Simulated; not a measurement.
# HfB2/SiC/Cd: conductance for both polarities, part 6 of 6

Wanted: the change of resistance of HfB2/SiC/Cd with the barrier's polarity. The lower electrode is HfB2 AlB2(0001), the upper one Cd hcp(0001); the barrier is SiC wurtzite(0001) (whole bilayers). In the first transport cell, after relaxation, the nearest pair of electrode and barrier is Hf–C at 2.51 Å, at a slant, at the lower face and Cd–Si at 3.13 Å, at a slant, at the upper one. All share a net of side 3.15 Å, which strains the lower electrode by +0.0 %, the upper one by +4.0 % and the barrier by +1.9 %, against typed lattice constants near PBE's. The first steps treat the bulk electrodes alone.

PBE DFT, plane waves, PAW files (the session's first sound run).

So far, transmission at the Fermi level (a spin, zone mean): step 5 (the open system: T(E), polarity C face on the lower electrode, gap between the …) 0.00255; step 6 (conductance on a fine mesh, polarity C face on the lower electrode, gap between …) 0.00232; step 8 (transmission over a wide range of energy, polarity Si face on the lower …) 0.00458; step 9 (conductance on a fine mesh, polarity Si face on the lower electrode, gap …) 0.00404.

**11. A check of the settings**

This step: PBE DFT, plane waves, PAW files; ballistic transmission by layer matching between semi-infinite leads; changed: scf.n_extra_bands = 8, scf.lower_state_search = "standard".

System of this step: HfB2/SiC/Cd. The cell holds 41 atoms: 8 Hf, 14 B, 4 C, 4 Si and 11 Cd. Cell: a = 3.150 Å, b = 3.150 Å, c = 77.077 Å, α = 90.0°, β = 90.0°, γ = 120.0°. Regions: left electrode, 22 atoms (8 Hf and 14 B); barrier, 8 atoms (4 C and 4 Si); right electrode, 11 atoms (11 Cd). Vacuum lies along c.

This run repeats an earlier one, its twin (the spectrum run, 8 atomic planes between the electrodes, C face on the lower electrode), with two settings changed (scf.n_extra_bands, scf.lower_state_search; files written aside). It is meant to test whether the numerical route changes the result or only the time and how the run responds. Where the input is shown as a difference, that is against the step before, not the twin.

File input.yaml:

```yaml
crystal:
  lattice:
    - [3.15, 0.0, 0.0]
    - [-1.575, 2.7279800219, 0.0]
    - [0.0, 0.0, 77.0770170458]
  atoms:
    - { symbol: Hf, position: [0.0, 0.0, 0.0908182526] }
    - { symbol: B, position: [0.33333333, 0.66666667, 0.1134273308] }
    - { symbol: B, position: [0.66666667, 0.33333333, 0.1134273308] }
    - { symbol: Hf, position: [0.0, 0.0, 0.1360364091] }
    - { symbol: B, position: [0.33333333, 0.66666667, 0.1586454874] }
    - { symbol: B, position: [0.66666667, 0.33333333, 0.1586454874] }
    - { symbol: Hf, position: [0.0, 0.0, 0.1812545656] }
    - { symbol: B, position: [0.33333333, 0.66666667, 0.2038636439] }
    - { symbol: B, position: [0.66666667, 0.33333333, 0.2038636439] }
    - { symbol: Hf, position: [0.0, 0.0, 0.2264727222] }
    - { symbol: B, position: [0.33333333, 0.66666667, 0.2490818004] }
    - { symbol: B, position: [0.66666667, 0.33333333, 0.2490818004] }
    - { symbol: Hf, position: [0.0, 0.0, 0.2716908787] }
    - { symbol: B, position: [0.33333333, 0.66666667, 0.294299957] }
    - { symbol: B, position: [0.66666667, 0.33333333, 0.294299957] }
    - { symbol: Hf, position: [0.0, 0.0, 0.3169090353] }
    - { symbol: B, position: [0.33333333, 0.66666667, 0.3395181135] }
    - { symbol: B, position: [0.66666667, 0.33333333, 0.3395181135] }
    - { symbol: Hf, position: [0.0, 0.0, 0.3621271918] }
    - { symbol: B, position: [0.33333333, 0.66666667, 0.3847362701] }
    - { symbol: B, position: [0.66666667, 0.33333333, 0.3847362701] }
    - { symbol: Hf, position: [0.0, 0.0, 0.4068080264] }
    - { symbol: C, position: [0.33333333, 0.66666667, 0.4293082497] }
    - { symbol: Si, position: [0.66666667, 0.33333333, 0.437569212] }
    - { symbol: C, position: [0.66666667, 0.33333333, 0.4622101535] }
    - { symbol: Si, position: [0.33333333, 0.66666667, 0.4702971296] }
    - { symbol: C, position: [0.33333333, 0.66666667, 0.4949837847] }
    - { symbol: Si, position: [0.66666667, 0.33333333, 0.5031484424] }
    - { symbol: C, position: [0.66666667, 0.33333333, 0.5279506725] }
    - { symbol: Si, position: [0.33333333, 0.66666667, 0.536415439] }
    - { symbol: Cd, position: [0.66666667, 0.33333333, 0.5694618788] }
    - { symbol: Cd, position: [0.33333333, 0.66666667, 0.6029211768] }
    - { symbol: Cd, position: [0.66666667, 0.33333333, 0.6369501291] }
    - { symbol: Cd, position: [0.33333333, 0.66666667, 0.6709790814] }
    - { symbol: Cd, position: [0.66666667, 0.33333333, 0.7050080337] }
    - { symbol: Cd, position: [0.33333333, 0.66666667, 0.739036986] }
    - { symbol: Cd, position: [0.66666667, 0.33333333, 0.7730659383] }
    - { symbol: Cd, position: [0.33333333, 0.66666667, 0.8070948906] }
    - { symbol: Cd, position: [0.66666667, 0.33333333, 0.8411238429] }
    - { symbol: Cd, position: [0.33333333, 0.66666667, 0.8751527952] }
    - { symbol: Cd, position: [0.66666667, 0.33333333, 0.9091817474] }
kpoints:
  mp_grid: { grid: [12, 12, 1] }
scf:
  occupations: { method: fermi_dirac, width: 0.1 }
  max_iter: 150
  n_extra_bands: 8
  lower_state_search: standard
hamiltonian:
  xc: pbe
output:
  transmission:
    kmesh: [12, 12]
    e_range: [-4, 2]
    de: 0.1
    leads: [[9, 12], [35, 37]]
  dos: { projected: true, e_range: [-6, 5], de: 0.05 }
  write_potential: true
  write_density: true
  volumetric_format: npy
```

Launch:

```console
$ dft run input.yaml --threads 4 --pin off --max-ram 12288MiB --backend cpu --events-out ev --progress --plain --runs-dir out
```

Numbers of over 12 decimals in the logs are rounded to 6 here.

The program printed:

```text
[...]
Crystal: 41 atoms, lattice volume = 662.333 Å³
Basis set: ecut = 420 eV, 12773 PW (Γ)
Bands: 259, of which v1, the nominal top of the filled ones, is band 251 counted from 1 (250 counted from 0)
Symmetry: 6 space group operations
[...]
k-points: 19 of 144 (time reversal used)
[...]
SCF iter   1: F=—  HF=-222320.629991 eV  |F-HF|=—  |Δ(HF+E_count)|=         —  Δρ=7.78e-3  dr2=1.16e2  ethr=1.77e-3  ⟨swp⟩=6.8  Hψ=21293  notcnv=0
[...]
SCF iter  11: F=-222320.142290 eV  HF=-222320.142290 eV  |F-HF|=2.31e-8  |Δ(HF+E_count)|=   1.54e-9  Δρ=1.11e-6  dr2=3.27e-8  ethr=1.99e-11  ⟨swp⟩=5.9  Hψ=17461  notcnv=0
SCF 1 converged in 11 iterations: F = -222320.142290 eV  dr2 = 3.27e-8
[...]
transmission: 124 of 1216 steps passed
transmission: 244 of 1216 steps passed
[...]
transmission: 1216 of 1216 steps passed
[...]
SCF converged after 11 iterations
Free energy (F): -222320.142290 eV
[...]
Internal energy: -222319.839235 eV  (E = F + TS)
E sigma→0 (E₀):  -222319.990763 eV
Entropy (-TS):   -0.303055 eV (-7.392 meV/atom)
Fermi energy:    13.162140 eV
[...]
--- Band table (eV; the first three rows and the last of 19) ---
  k-point 0: bands = [... 247 lower, 12.5947, 12.9772, 13.4419, 13.4419, 13.5458, 13.5728, 13.6513, 13.6513, ... 4 higher]
  k-point 1: bands = [... 247 lower, 12.6040, 12.8070, 13.1909, 13.4196, 13.4624, 13.6870, 13.7168, 13.9635, ... 4 higher]
  k-point 2: bands = [... 247 lower, 12.3428, 12.3991, 12.4697, 12.5120, 12.9845, 13.0010, 14.0462, 14.1348, ... 4 higher]
  k-point 18: bands = [... 247 lower, 13.1652, 13.1686, 13.3429, 13.3429, 13.3476, 13.3930, 13.3992, 13.6503, ... 4 higher]
--- Transmission ---
  basis      : 73 plane waves across, 64 finite elements along
  points     : 19, standing for a mesh of 12 x 12
[...]
channels       : 3.402778e-1 a spin
[...]
slowest decay  : 0.0894 /Å at (0.2500, 0.1667)
[...]
channels       : 1.090278e0 a spin
[...]
slowest decay  : 0.0179 /Å at (0.1667, 0.1667)
  junction   : crystal 0 to crystal 1, 19.37 to 53.73 Å
    transmission   : 2.547254e-3 a spin
[...]
```

Run time: 6.4 min. Hardware: 4 threads of Arm Neoverse V1, shared host; peak memory 5.9 GiB; 25 min of CPU time.

This step gave:

```
free energy                                         : -222320.1423 eV
Fermi energy                                        : 13.16 eV
transmission at the Fermi level (a spin, zone mean) : 0.002547
channels of the lower lead                          : 0.3403
channels of the upper lead                          : 1.090
potential step in the lower lead                    : 53.7 meV
potential step in the upper lead                    : 15.6 meV
```

One spin. Table of transmission, zone mean by energy, zero at the Fermi level:

| energy (eV) | transmission, zone mean |
| --- | --- |
| -4.00 | 0.281 |
| -3.80 | 0.229 |
| -3.70 | 0.187 |
| -3.40 | 0.0977 |
| -3.10 | 0.0401 |
| -2.90 | 0.0451 |
| -2.60 | 0.0400 |
| -2.30 | 0.0500 |
| -2.20 | 0.0611 |
| -2.00 | 0.0416 |
| -1.70 | 0.0151 |
| -1.40 | 0.00879 |
| -1.10 | 0.00884 |
| -0.90 | 0.00778 |
| -0.60 | 0.00135 |
| -0.30 | 9.1e-4 |
| 0.00 | 0.00255 |
| 0.30 | 0.00252 |
| 0.60 | 0.00525 |
| 0.90 | 0.0192 |
| 1.10 | 0.0218 |
| 1.40 | 0.0462 |
| 1.70 | 0.212 |
| 2.00 | 0.167 |

One spin. The open channels, zone mean by energy, zero at the Fermi level:

| energy (eV) | lower lead | upper lead |
| --- | --- | --- |
| -4.00 | 1.32 | 0.632 |
| -3.80 | 1.32 | 0.757 |
| -3.60 | 1.03 | 0.757 |
| -3.40 | 0.674 | 0.757 |
| -3.20 | 0.299 | 0.840 |
| -3.00 | 0.569 | 0.840 |
| -2.80 | 0.688 | 0.840 |
| -2.60 | 0.674 | 0.861 |
| -2.30 | 0.729 | 0.958 |
| -2.10 | 0.854 | 0.917 |
| -1.90 | 0.812 | 1 |
| -1.70 | 0.854 | 1 |
| -1.50 | 0.521 | 0.965 |
| -1.30 | 0.646 | 1.05 |
| -1.10 | 0.632 | 1.09 |
| -0.90 | 0.632 | 0.757 |
| -0.70 | 0.257 | 0.826 |
| -0.50 | 0.215 | 0.826 |
| -0.30 | 0.257 | 0.910 |
| -0.10 | 0.340 | 1.01 |
| 0.00 | 0.340 | 1.09 |
| 0.10 | 0.340 | 1.05 |
| 0.30 | 0.521 | 1.01 |
| 0.60 | 0.688 | 1.23 |
| 0.80 | 0.688 | 1.19 |
| 1.00 | 1.03 | 1.30 |
| 1.20 | 1.08 | 1.26 |
| 1.40 | 1.41 | 1.30 |
| 1.60 | 1.62 | 1.55 |
| 1.80 | 1.69 | 1.51 |
| 2.00 | 1.69 | 1.47 |

Transmission over k1 and k2. At 0.0000 eV from the Fermi level.

Ten even steps from '0' (0.00 × 1e-2) to '9' (1.99 × 1e-2):
```
000000009009
600000006000
000000000000
600003000069
000033330000
000003630000
000003333000
696000030000
000000000000
600060000000
090090000000
006060006060
```
Columns: k1 (b1) from -0.5 to 0.417; rows upwards: k2 (b2) from -0.5 to 0.417.

Open channels of the lower lead over k1 and k2. At 0.0000 eV from the Fermi level.

Ten even steps from '_' (0.00) to '@' (2.00):
```
________________++____++
++______@@______++______
________________________
++__@@____@@____@@__++++
________@@++++@@________
__________++++++________
__________@@++++@@______
++++++__@@____@@____@@__
________________________
++______++______@@______
__++____++______________
____++__++______++__++__
```
Columns: k1 (b1) from -0.5 to 0.417; rows upwards: k2 (b2) from -0.5 to 0.417.

Open channels of the upper lead over k1 and k2. At 0.0000 eV from the Fermi level.

Ten even steps from '_' (0.00) to '@' (3.00):
```
**__--------__**********
------______------**@@**
----__--------__----****
----__----------__----**
**--__------------__--**
**__------------------__
****--__------------__--
--**----__----------__--
--****----__--------__--
--**@@**------______----
************__--------__
****------******------**
```
Columns: k1 (b1) from -0.5 to 0.417; rows upwards: k2 (b2) from -0.5 to 0.417.

Projected DOS an atom over height of the atomic layer and energy from the Fermi level. Layers: Hf B2 Hf B2 Hf B2 Hf B2 Hf B2 Hf B2 Hf B2 Hf C Si C Si C Si C Si Cd Cd Cd Cd Cd Cd Cd Cd Cd Cd Cd; projections on atoms miss part of the total, and the computed bands can run out at the top of the range; a column is the mean of 3 neighbouring layers, the last of those left over.

Ten even steps from '0' (0.015 states/eV) to '9' (0.789 states/eV), each cell a mean:
```
602120022211
601030032222
801010021111
511110011111
312120011121
423130011122
624240011112
724340023233
745351132222
646441133333
556552242222
456544442223
566654453333
798886553233
689987652223
555655552223
445557652222
344457752223
344456442222
443445332222
244446442212
122236441111
```
Columns: height of the atomic layer (Å) from 8.74 to 70.1 (not evenly spaced); rows upwards: energy from the Fermi level (eV) from -6 to 0.35.

The transmission at the Fermi level, both spins, is 0.00509 against 0.00509 in the twin: no change within 1 %.

**12. Outcome**

| Property | Result |
| --- | --- |
| conductance, C face on the lower electrode | 2.1e12 S/m² |
| conductance, Si face on the lower electrode | 4.1e12 S/m² |

What this shows: The two polarities differ in conductance by a factor of 1.9, the better conductor being «Si face on the lower electrode», a contrast that the error estimates leave in doubt. The polarity here is that of growth: the two cells are two junctions, and whether a field could switch one into the other isn't tested. The distance between the electrodes differs too: it is 12.54 against 12.93 Å. The program's largest error estimate on these conductances is 49 %, from the leads' potential steps, in the run that gave 2.1e12 S/m². In 2 of these 2 runs a lead's potential steps by more than 25 meV, which the program flags as too much. No spin-orbit coupling, phonons, disorder or image charges enter; the interfaces are ordered, one cell wide and lattice-matched by strain. Semilocal gaps are too small, which can bring a band edge of the barrier nearer to the Fermi level than it is.

[Logs are printed without paths, hosts, clocks, repeated set-up lines and the standing remarks that a program may print on its own settings, such as how far it seeks lower states.]

[Hosts, paths, dates, database ids (printed as entryN), source tags and the programs' standing remarks are cut or masked in the printed files.]
